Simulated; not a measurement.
# Simulated STM of 2H-CrSTe, 2 layers, 2H stacking, part 2 of 3

What would an STM show on 2H-CrSTe, 2 layers, 2H stacking at several biases?

Plane-wave DFT, r2SCAN-D4, built-in PAW (the session's first sound run).

So far. Step 2 (Relaxing the slab): The lattice constant a goes from 3.365 to 3.264 Å.

## 3. Band densities for the images

This step: plane-wave DFT, r2SCAN-D4, built-in PAW; Tersoff-Hamann images.

In the Tersoff-Hamann model the current follows the density of the states between the Fermi level and the bias, at the tip's place. That density is a faint tail, so the mesh is dense, empty bands are added and converged tightly, and narrow windows give the spectrum.

The cell differs from the one that the last finished run ended in (c 49.597 → 26.571 Å).

The input, input.yaml:

```yaml
crystal:
  lattice:
    - [3.2644948529, 0.0, 0.0]
    - [-1.6322474265, 2.8271354732, 0.0]
    - [0.0, 0.0, 26.5706402225]
  atoms:
    - { symbol: Te, position: [0.3333333333, 0.6666666667, 0.3199019643] }
    - { symbol: Cr, position: [0.0, 0.0, 0.3874319928] }
    - { symbol: S, position: [0.3333333333, 0.6666666667, 0.4378279684] }
    - { symbol: Te, position: [0.0, 0.0, 0.5619643098] }
    - { symbol: Cr, position: [0.3333333333, 0.6666666667, 0.6299714369] }
    - { symbol: S, position: [0.0, 0.0, 0.6800980357] }
kpoints:
  mp_grid: { grid: [24, 24, 1] }
hamiltonian:
  xc: r2scan
  dispersion: d4
scf:
  occupations: { method: fermi_dirac, width: 0.05 }
  convergence: { dr2_threshold: 1.0e-09 }
  n_extra_bands: 13
efield:
  axis: 3
  dipole_correction: true
  ramp_position: 0.97
  ramp_width: 0.06
output:
  band_densities:
    - { e_range: [-1.0, 0] }
    - { e_range: [-1.5, 0] }
    - { e_range: [-2.5, 0] }
    - { e_range: [0, 1.0] }
    - { e_range: [0, 1.5] }
    - { e_range: [0, 2.5] }
    - { e_range: [-3.0, -2.8] }
    - { e_range: [-2.8, -2.6] }
    - { e_range: [-2.6, -2.4] }
    - { e_range: [-2.4, -2.2] }
    - { e_range: [-2.2, -2.0] }
    - { e_range: [-2.0, -1.8] }
    - { e_range: [-1.8, -1.6] }
    - { e_range: [-1.6, -1.4] }
    - { e_range: [-1.4, -1.2] }
    - { e_range: [-1.2, -1.0] }
    - { e_range: [-1.0, -0.8] }
    - { e_range: [-0.8, -0.6] }
    - { e_range: [-0.6, -0.4] }
    - { e_range: [-0.4, -0.2] }
    - { e_range: [-0.2, 0.0] }
    - { e_range: [0.0, 0.2] }
    - { e_range: [0.2, 0.4] }
    - { e_range: [0.4, 0.6] }
    - { e_range: [0.6, 0.8] }
    - { e_range: [0.8, 1.0] }
    - { e_range: [1.0, 1.2] }
    - { e_range: [1.2, 1.4] }
    - { e_range: [1.4, 1.6] }
    - { e_range: [1.6, 1.8] }
    - { e_range: [1.8, 2.0] }
    - { e_range: [2.0, 2.2] }
    - { e_range: [2.2, 2.4] }
    - { e_range: [2.4, 2.6] }
    - { e_range: [2.6, 2.8] }
    - { e_range: [2.8, 3.0] }
  band_residual_tolerance: 0.0001
  dos: { projected: true, e_range: [-5, 4] }
  write_potential: true
  write_density: true
  volumetric_format: npy
```

Started as:

```
$ dft run input.yaml --threads 4 --pin off --max-ram 6144MiB --backend cpu --events-out ev --progress --plain --runs-dir out
```

Numbers of over 12 decimals in the logs are rounded to 6 here.

Log:

```text
[...]
Crystal: 6 atoms, lattice volume = 245.225 Å³
Basis set: ecut = 500 eV, 6127 PW (Γ), exchange–correlation on 96×96×800 points (64 copies of the dense FFT grid, shifted against one another)
Bands: 49, of which v1, the nominal top of the filled ones, is band 36 counted from 1 (35 counted from 0)
Symmetry: 6 space group operations
[...]
k-points: 61 of 576 (time reversal used)
[...]
SCF iter   1: F=—  HF=-22568.976087 eV  |F-HF|=—  |Δ(HF+E_count)|=         —  Δρ=1.24e-2  dr2=9.62e-1  dr2_τ=5.05e-2  ethr=1.77e-3  p=-0.053 e·Å  D=-3.87e-2 V/Å  ΔV_dip=1.03 eV  dr2_dipole=2.17e-1  V_vac-E_F(+/−)=5.08/4.05 eV  ⟨swp⟩=11.5  Hψ=15874  notcnv=0  defer=90
efield: sawtooth ramp at fractional position 0.9700 (set: `efield.ramp_position`, or a place that a band, a saddle search or an elastic batch's reference lends), width 0.0600; the density the first Hamiltonian is built on has a dipole p = -0.053 e·Å; the dipole correction subtracts the counter field D = -3.87e-2 V/Å, which shifts the + side's vacuum level by +1.03 eV against the − side's; the planar-averaged density in the ramp window peaks in size at 5.5e-5 e/Å³
[...]
SCF iter   2: F=—  HF=-22571.935972 eV  |F-HF|=—  |Δ(HF+E_count)|=    2.96e0  Δρ=1.01e-1  dr2=8.35e1  dr2_τ=7.91e-1  ethr=1.34e-3  p=-0.168 e·Å  D=-1.24e-1 V/Å  ΔV_dip=3.30 eV  dr2_dipole=1.71e1  V_vac-E_F(+/−)=8.91/5.61 eV  ⟨swp⟩=4.2  Hψ=7254  notcnv=0  defer=228  recentre
[...]
SCF iter  22: F=-22568.979859 eV  HF=-22568.979859 eV  |F-HF|=1.16e-10  |Δ(HF+E_count)|=  4.07e-10  Δρ=1.21e-7  dr2=1.58e-10  dr2_τ=1.14e-12  ethr=1.00e-12  p=-0.095 e·Å  D=-7.03e-2 V/Å  ΔV_dip=1.87 eV  dr2_dipole=9.68e-12  V_vac-E_F(+/−)=5.82/3.95 eV  ⟨swp⟩=7.7  Hψ=8849  notcnv=0
SCF 1 converged in 22 iterations: F = -22568.979859 eV  dr2 = 1.58e-10
[...]
NSCF: frozen V_eff on 51 k-points
efield: sawtooth ramp at fractional position 0.9700 (kept from the solve that this one continues, or follows in the run), width 0.0600; the density the first Hamiltonian is built on has a dipole p = -0.095 e·Å; the dipole correction subtracts the counter field D = -7.03e-2 V/Å, which shifts the + side's vacuum level by +1.87 eV against the − side's; the planar-averaged density in the ramp window peaks in size at 7.3e-7 e/Å³
[...]
SCF converged after 22 iterations
an eigenvalue changed by more than its tolerance at an iteration that met the thresholds in force, so the SCF went on 2 times, its first undamped step at iteration 19: the last check found none over its tolerance
Free energy (F): -22568.979859 eV
[...]
Internal energy: -22568.966361 eV  (E = F + TS)
E sigma→0 (E₀):  -22568.973110 eV
Entropy (-TS):   -0.013497 eV (-2.250 meV/atom)
Fermi energy:    2.977466 eV
Dipole field:    D = -0.070329 V/Å  (p = -0.095310 e·Å, saw-weighted, corrected)
Work function:   Φ+ = 5.8171 eV   Φ− = 3.9484 eV
Levels:          The Fermi level and band energies are counted from a zero that moves with the ramp; work functions are not
[...]
--- Band table (eV; the first three rows and the last of 61) ---
  k-point 0: bands = [... 32 lower, 1.8908, 1.8908, 2.8455, 3.0263, 4.8885, 4.8885, 5.2786, 5.2786, ... 9 higher]
  k-point 1: bands = [... 32 lower, 1.8585, 1.8740, 2.8324, 3.0167, 4.8360, 4.8833, 5.2201, 5.2734, ... 9 higher]
  k-point 2: bands = [... 32 lower, 1.7590, 1.8282, 2.7804, 2.9847, 4.7080, 4.8592, 5.0737, 5.2495, ... 9 higher]
  k-point 60: bands = [... 32 lower, 0.7084, 1.1303, 2.1500, 2.4641, 2.9293, 3.2376, 3.8517, 4.1203, ... 9 higher]
--- Band densities, each state counted as filled ---
  window                                       electrons  max residual (eV)  cut levels
  e_range: [-1, 0]                              3.180556             3.0e-6           0
  e_range: [-1.5, 0]                            5.079861             3.0e-6           0
  e_range: [-2.5, 0]                           10.888889             3.0e-6           0
  e_range: [0, 1]                               5.934028             3.5e-5           0
  e_range: [0, 1.5]                             7.704861             4.8e-5           0
  e_range: [0, 2.5]                            13.135417             4.8e-5           0
  e_range: [-3, -2.8]                           0.875000             2.5e-6           0
  e_range: [-2.8, -2.6]                         0.631944             1.2e-6           0
  e_range: [-2.6, -2.4]                         0.927083             2.2e-6           0
  e_range: [-2.4, -2.2]                         1.260417             1.6e-6           0
  e_range: [-2.2, -2]                           0.885417             1.8e-6           0
  e_range: [-2, -1.8]                           1.256944             1.3e-6           0
  e_range: [-1.8, -1.6]                         1.333333             1.2e-6           0
  e_range: [-1.6, -1.4]                         0.572917             1.1e-6           0
  e_range: [-1.4, -1.2]                         0.725694             1.1e-6           0
  e_range: [-1.2, -1]                           0.954861             1.2e-6           0
  e_range: [-1, -0.8]                           0.913194             9.8e-7           0
  e_range: [-0.8, -0.6]                         1.166667             2.7e-6           0
  e_range: [-0.6, -0.4]                         0.590278             2.4e-6           0
  e_range: [-0.4, -0.2]                         0.250000             2.8e-6           0
  e_range: [-0.2, 0]                            0.260417             3.0e-6           0
  e_range: [0, 0.2]                             0.336806             4.0e-6           0
  e_range: [0.2, 0.4]                           1.329861             8.0e-6           0
  e_range: [0.4, 0.6]                           1.364583             3.4e-5           0
  e_range: [0.6, 0.8]                           1.895833             3.5e-5           0
  e_range: [0.8, 1]                             1.006944             1.8e-5           0
  e_range: [1, 1.2]                             0.548611             2.2e-5           0
  e_range: [1.2, 1.4]                           0.694444             4.8e-5           0
  e_range: [1.4, 1.6]                           1.256944             1.5e-5           0
  e_range: [1.6, 1.8]                           1.145833             1.9e-5           0
  e_range: [1.8, 2]                             1.267361             1.9e-5           0
  e_range: [2, 2.2]                             0.875000             1.2e-5           0
  e_range: [2.2, 2.4]                           1.069444             3.5e-5           0
  e_range: [2.4, 2.6]                           0.833333             1.3e-5           0
  e_range: [2.6, 2.8]                           1.215278             1.8e-5           0
  e_range: [2.8, 3]                             0.809028             1.0e-5           0
```

It took 80 s on 4 threads of AMD EPYC 7R43, shared host; peak memory 1.7 GiB.

In the SCF lines HF is the Harris–Foulkes energy and dr2 the Hartree energy of the density residual, in eV; the loop may stop once dr2 is under the threshold and the program's other checks hold. Hψ counts applications of the Hamiltonian.

This step gave:

| Item | Value |
| --- | --- |
| energy at zero smearing | -22568.9731 eV |
| work function, upper face | 5.817 eV |
| work function, lower face | 3.948 eV |
| dipole along the normal | -0.09531 e·Å |
| decay constant at -1 V | 1.338 Å⁻¹ |
| decay constant at -1.5 V | 1.342 Å⁻¹ |
| decay constant at -2.5 V | 1.417 Å⁻¹ |
| decay constant at +1 V | 1.282 Å⁻¹ |
| decay constant at +1.5 V | 1.274 Å⁻¹ |
| decay constant at +2.5 V | 1.170 Å⁻¹ |
| step between the vacuum levels | 1.869 eV |

Tip height over the top atom over a1 and a2. Constant current at the density 4.653e-05 e/Å^3, sample bias +1.5 V.

Ten even steps from '0' (2.88 Å) to '9' (3.12 Å):
```
999887654322223456788999
998876543222223456788999
988765432211223456788999
887654321111123456788888
776543211001123456778888
665432110001123456677777
554321100001123455667766
543211000001123455566655
432210000001223445555554
322110000011223344444443
222111111112223333443333
222211111222223333333332
222222222222222333333222
333333333333322222222233
444444444433332222223333
555555555443332222233344
566666655543332222333455
677777665544332223344556
788887766544332233445667
888888776543332333456778
999988776543322334567788
999988765543323345567889
999988765433223345678899
999987655432223455678999
```
Columns: a1 from 0 to 0.958; rows upwards: a2 from 0 to 0.958.

Tip height over the top atom over a1 and a2. Constant current at the density 2.853e-07 e/Å^3, sample bias +1.5 V.

Ten even steps from '0' (4.982 Å) to '9' (5.022 Å):
```
999876543222222345678999
998765442221222445678999
887664422111122446678899
876644221101122446678888
765442210000122445677887
654422100000122445667776
544221000000122445666666
432210000000122344556554
322110000001122344455444
222100000001222344444443
221110000111222334444332
222111111122222333333322
222222222222222333333222
222222222222223333333222
334444443333333222233333
444444444443333222333344
555665554444333223334444
666666665444333233344456
777777665544333333445566
888887766544333334456677
899888765443322334456788
999988765443222344567889
999987664432222344667899
999887654322222345678899
```
Columns: a1 from 0 to 0.958; rows upwards: a2 from 0 to 0.958.

Tip height over the top atom over a1 and a2. Constant current at the density 3.628e-05 e/Å^3, sample bias +1 V.

Ten even steps from '_' (2.88 Å) to '@' (3.12 Å):
```
@@@@@@%%%%##**++==--::::::::--==++**##%%%%@@@@@@
@@@@%%%%##**++==--::::::::::--==++**##%%%%@@@@@@
@@%%%%##**++==--::::....::::--==++**##%%%%@@@@@@
%%%%##**++==--::..........::--==++**##%%%%%%%%%%
####**++==--::....____....::--==++**####%%%%%%%%
****++==--::....______....::--==++****##########
++++==--::....________....::--==++++************
====--::....__________....::--====++++******++++
==--::::..____________..::::--======++++++++====
--::::....__________....::::----==============--
::::::................::::::--------------------
::::::::..........::::::::::------------------::
::::::::::::::::::::::::::::::::::::::::::::::::
--------------------------::::::::::::::::::----
====================------::::::::::::::::------
==++++++++++++++======----::::::::::::::----====
++************++++====----::::::::::::----====++
**##########****++++==----::::::::::----==++++**
##%%%%%%%%####****++==----::::::::----==++****##
%%%%%%%%%%%%##****++==----::::::----==++****##%%
@@@@@@@@%%%%##****++==----::::----==++****##%%%%
@@@@@@@@%%%%##**++====----::----====++**##%%%%@@
@@@@@@@@%%%%##**++==----::::----==++**##%%%%@@@@
@@@@@@@@%%##**++====--::::::--====++**##%%@@@@@@
```
Columns: a1 from 0 to 0.958; rows upwards: a2 from 0 to 0.958.

Tip height over the top atom over a1 and a2. Constant current at the density 2.159e-07 e/Å^3, sample bias +1 V.

Ten even steps from '_' (4.981 Å) to '@' (5.023 Å):
```
@@@@@@%%##**++==----::::::::----==++**##%%@@@@@@
@@@@%%##**++==----::......::----==++**##%%@@@@@@
@@%%##**++++==--::........::--==++++**##%%@@@@@@
%%##**++++==--::....__....::--==++++**##%%%%%%%%
##**++++==--::..________..::--==++++**####%%%%##
**++====--::..__________..::--====++****######**
++==----::..____________..::----==++++********++
==----::..______________..::----==++++++++++++++
----::....____________....::----====++++++++====
--::....______________....::----==============--
::::......________......::::------========------
::::..................::::::------------------::
::::::::::::::::::::::::::--------------------::
------------------------------------------------
------========----------------------------------
======++++++==========----------------------====
++++++++++++++++++======----------------======++
**************++++++====--------------====++++++
############****++++====------------====++++****
%%%%%%%%%%####**++++====----------====++++**####
@@@@@@@@%%%%##**++++==------------==++++**##%%%%
@@@@@@@@%%%%##**++====----------====++**##%%%%@@
@@@@@@@@%%##**++++==----::::----==++++**##%%@@@@
@@@@@@@@%%##**++==----::::::----==++**##%%@@@@@@
```
Columns: a1 from 0 to 0.958; rows upwards: a2 from 0 to 0.958.

Density over a1 and a2. Constant height 5 Å over the top atom, sample bias -2.5 V.

Ten even steps from '0' (3.79 × 1e-7 e/Å³) to '9' (4.78 × 1e-7 e/Å³):
```
999876543221122345678999
998765432211122345678999
887654322111122345678899
876543211000112345678888
765432110000112345677777
654321100000112345666766
543211000000112345566665
432210000000122344555554
322100000000122334444443
221100000001122333444333
211100000011122333333332
211111111111222233333222
222211112222222222222222
222222222222222222222222
333333333333222222222233
444444444333322222223333
555555554433322222233344
666666655443322222334455
777777665443322223344566
888887665443322233445667
899887765433222233456778
999987665433222334566789
999987654332222334567899
999887654322222345678899
```
Columns: a1 from 0 to 0.958; rows upwards: a2 from 0 to 0.958.

The local density of states 4 A over the top atom by energy, zero at the Fermi level; values in e/(Å³ eV):

```tsv
energy (eV)	mean over the cell	over S (atom 6)	over Cr (atom 5)
-2.90	9.4e-7	1.2e-6	8.8e-7
-2.70	7.3e-8	9.0e-8	6.6e-8
-2.50	6.2e-7	8.2e-7	5.2e-7
-2.30	2.7e-6	3.0e-6	2.5e-6
-2.10	1.4e-6	2.1e-6	1.0e-6
-1.90	3.7e-6	6.6e-6	2.2e-6
-1.70	2.4e-6	4.3e-6	1.3e-6
-1.50	4.0e-8	4.6e-8	3.7e-8
-1.30	2.7e-7	4.7e-7	1.1e-7
-1.10	3.9e-8	5.3e-8	2.7e-8
-0.90	5.4e-7	9.3e-7	1.9e-7
-0.70	3.1e-6	5.1e-6	1.4e-6
-0.50	2.8e-6	3.9e-6	2.1e-6
-0.30	5.6e-6	6.7e-6	4.9e-6
-0.10	1.1e-5	1.3e-5	1.1e-5
0.10	8.3e-6	8.9e-6	8.0e-6
0.30	1.7e-7	2.5e-7	1.3e-7
0.50	3.5e-7	5.3e-7	2.7e-7
0.70	3.2e-6	3.9e-6	2.7e-6
0.90	2.0e-6	2.7e-6	1.5e-6
1.10	9.3e-7	1.1e-6	8.3e-7
1.30	1.1e-6	1.4e-6	9.8e-7
1.50	6.1e-6	6.3e-6	5.6e-6
1.70	2.8e-5	2.7e-5	2.6e-5
1.90	4.6e-5	4.6e-5	4.5e-5
2.10	1.1e-5	1.1e-5	1.0e-5
2.30	6.0e-6	7.3e-6	5.6e-6
2.50	1.9e-6	3.1e-6	1.6e-6
2.70	1.4e-5	1.8e-5	1.4e-5
2.90	3.8e-6	6.8e-6	2.7e-6
```

States from 0 to 2.5 eV. Table of planar mean of the window's density by height over the top atom:

```tsv
height over the top atom (Å)	planar mean of the window's density (e/Å³)
1.50	0.00737
1.75	0.00419
2.00	0.00236
2.25	0.00133
2.50	7.5e-4
2.75	4.2e-4
3.00	2.4e-4
3.25	1.3e-4
3.50	7.3e-5
3.75	4.1e-5
4.00	2.3e-5
4.25	1.3e-5
4.50	7.0e-6
4.75	3.9e-6
5.00	2.2e-6
5.25	1.2e-6
5.50	6.9e-7
5.75	3.9e-7
6.00	2.2e-7
6.25	1.2e-7
6.50	6.9e-8
6.75	3.9e-8
```

Projected DOS per atom over height of the atomic layer and energy from the Fermi level. Layers: Te Cr S Te Cr S from below.

Ten even steps from '_' (0.00 states/eV) to '@' (3.65 states/eV), each cell a mean:
```
____________
____________
..____--::..
::::....::..
..--....--::
..==::..++::
__--..__::__
..::__::%%__
::@@____++__
__==________
________..__
__--____##..
__++....::__
..--__::::..
..::__==--::
==----....__
..____..--::
..----..::--
..::--....::
......::..--
::..--....::
::..::..__..
```
Columns: height of the atomic layer (Å) from 8.5 to 18.1 (not evenly spaced); rows upwards: energy from the Fermi level (eV) from -4.97 to 3.92.

Band density in the ca plane at fractional y = 0.667, with atoms of Te and S and Cr within 0.2 Å of it.

Ten steps, logarithmic in the rise over the least value, from '0' (0.0 Å⁻³) to '9' (1.4 Å⁻³), each cell a mean:
```
00000000000000000000000133110000000111111221
00000000000000000000000133110000000111111221
00000000000000000000000122111110000011111343
00000000000000000000000111112221000000112575
00000000000000000000000000121342100000136898
00000000000000000000000000221343100000136898
00000000000000000000000011122232100000113676
00000000000000000000000122111110000011112343
```
Columns run along c (16.0 Å, from fractional 0.05 to 0.65 of the cell), rows up along a (3.3 Å). Atoms in or near the plane, at fractional coordinates: Te at (0.32, 0.33), S at (0.44, 0.33), Cr at (0.63, 0.33).

Band density in the ca plane at fractional y = 0.667, with atoms of Te and S and Cr within 0.2 Å of it.

Ten steps, logarithmic in the rise over the least value, from '0' (0.0 Å⁻³) to '9' (1.9 Å⁻³), each cell a mean:
```
00000000000000000000001233211000000122222221
00000000000000000000001233211000000122222221
00000000000000000001111232111110000112222333
00000000000000000001111111122232000011123575
00000000000000000000000000221343100000135898
00000000000000000000000000221343100000136898
00000000000000000001111111122332100001124676
00000000000000000001111222111111000112222343
```
Columns run along c (16.0 Å, from fractional 0.05 to 0.65 of the cell), rows up along a (3.3 Å). Atoms in or near the plane, at fractional coordinates: Te at (0.32, 0.33), S at (0.44, 0.33), Cr at (0.63, 0.33).

Band density in the ca plane at fractional y = 0.667, with atoms of Te and S and Cr within 0.2 Å of it.

Values in Å⁻³, 5 rows by 16 columns, each cell a mean:
```
0.0 0.0 0.0 0.0 0.0 0.0 0.0 0.0 0.1 0.1 0.0 0.0 0.1 0.1 0.1 0.1
0.0 0.0 0.0 0.0 0.0 0.0 0.1 0.1 0.1 0.1 0.0 0.0 0.0 0.1 0.1 0.1
0.0 0.0 0.0 0.0 0.0 0.0 0.1 0.1 0.1 0.1 0.1 0.1 0.0 0.0 0.2 1.1
0.0 0.0 0.0 0.0 0.0 0.0 0.1 0.1 0.1 0.1 0.2 0.2 0.0 0.0 0.3 1.8
0.0 0.0 0.0 0.0 0.0 0.0 0.1 0.1 0.1 0.1 0.1 0.0 0.0 0.1 0.1 0.3
```
Columns run along c (16.0 Å, from fractional 0.05 to 0.65 of the cell), rows up along a (3.3 Å). Atoms in or near the plane, at fractional coordinates: Te at (0.32, 0.33), S at (0.44, 0.33), Cr at (0.63, 0.33).

By hand: a state at energy E under a flat barrier decays with κ = 0.512 √(barrier in eV) Å⁻¹. For the window at +1 V the mean barrier is 5.82 − (+0.50) = 5.32 eV, so κ = 1.18 Å⁻¹ for states at the zone centre; the fit gives 1.28 Å⁻¹. It is larger, as for states with momentum along the surface, which decay faster.

Over the biases and setpoints the corrugation runs from 0.015 to 0.45 Å.

(Part 2 of 3 ends here.)

[Logs are printed without paths, hosts, clocks, repeated set-up lines and the standing remarks that a program may print on its own settings, such as how far it seeks lower states.]

[Hosts, paths, dates, database ids (printed as entryN), source tags and the programs' standing remarks are cut or masked in the printed files.]
